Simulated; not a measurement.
Planning a GW calculation on Te2Pt (1T monolayer).

The cell holds 3 atoms: 1 Pt and 2 Te. Cell: a = 4.027 Å, b = 4.027 Å, c = 28.700 Å, α = 90.0°, β = 90.0°, γ = 120.0°. Vacuum lies along c.

```xyz
3
Lattice="4.0267 0.0000 0.0000 -2.0134 3.4872 0.0000 0.0000 0.0000 28.7000" Properties=species:S:1:pos:R:3
Pt    0.0000    0.0000   14.3500
Te    0.0000    2.3248   15.7369
Te    2.0134    1.1624   12.9631
```

The structure was relaxed with PBE. The runs that relaxed it are not among those shown. Spin-orbit coupling is left out unless a run names it.

Runs so far (start PBE, PAW set soft_1 files, 6×6×1 mesh). Times are wall times on 4 threads of Arm Neoverse V1, shared host, good to a factor of about two.

```tsv
bands summed	cutoff (eV)	gap on the mesh (eV)	time
153	27	1.420	37 s
388	54	1.549	2.5 min
```

Q: What should the next rung give, with 806 bands and screening to 90 eV, and where is the limit?

The error falls about as one over the bands when the cutoff rises with them. A line through the two highest rungs given predicts 1.592 eV; the run gave 1.617 eV, a miss of 0.025 eV, so the law fails here: the steps don't follow it yet. The two highest rungs put the limit near 1.680 eV, the pair below near 1.633 eV; neither can be trusted until a further rung is run.

Gaps are over the mesh's points; an edge off the mesh would be missed. Limits: not at the basis limit; coarse mesh for a sheet; no spin polarisation; d states lean on the start; no spin-orbit coupling.

[Paths, hosts, dates, memory and timing lines, banners, echoed tables and standing remarks are left out of the program output.]

[Logs are printed without paths, hosts, clocks, repeated set-up lines and the standing remarks that a program may print on its own settings, such as how far it seeks lower states.]

[Runs of the session that timed out or met a known fault of the program may be left out.]

[Cells called generated may have been cut or substituted from an entry of the Crystallography Open Database or the Materials Project.]

[Hosts, paths, dates, database ids (printed as entryN), source tags and the programs' standing remarks are cut or masked in the printed files.]
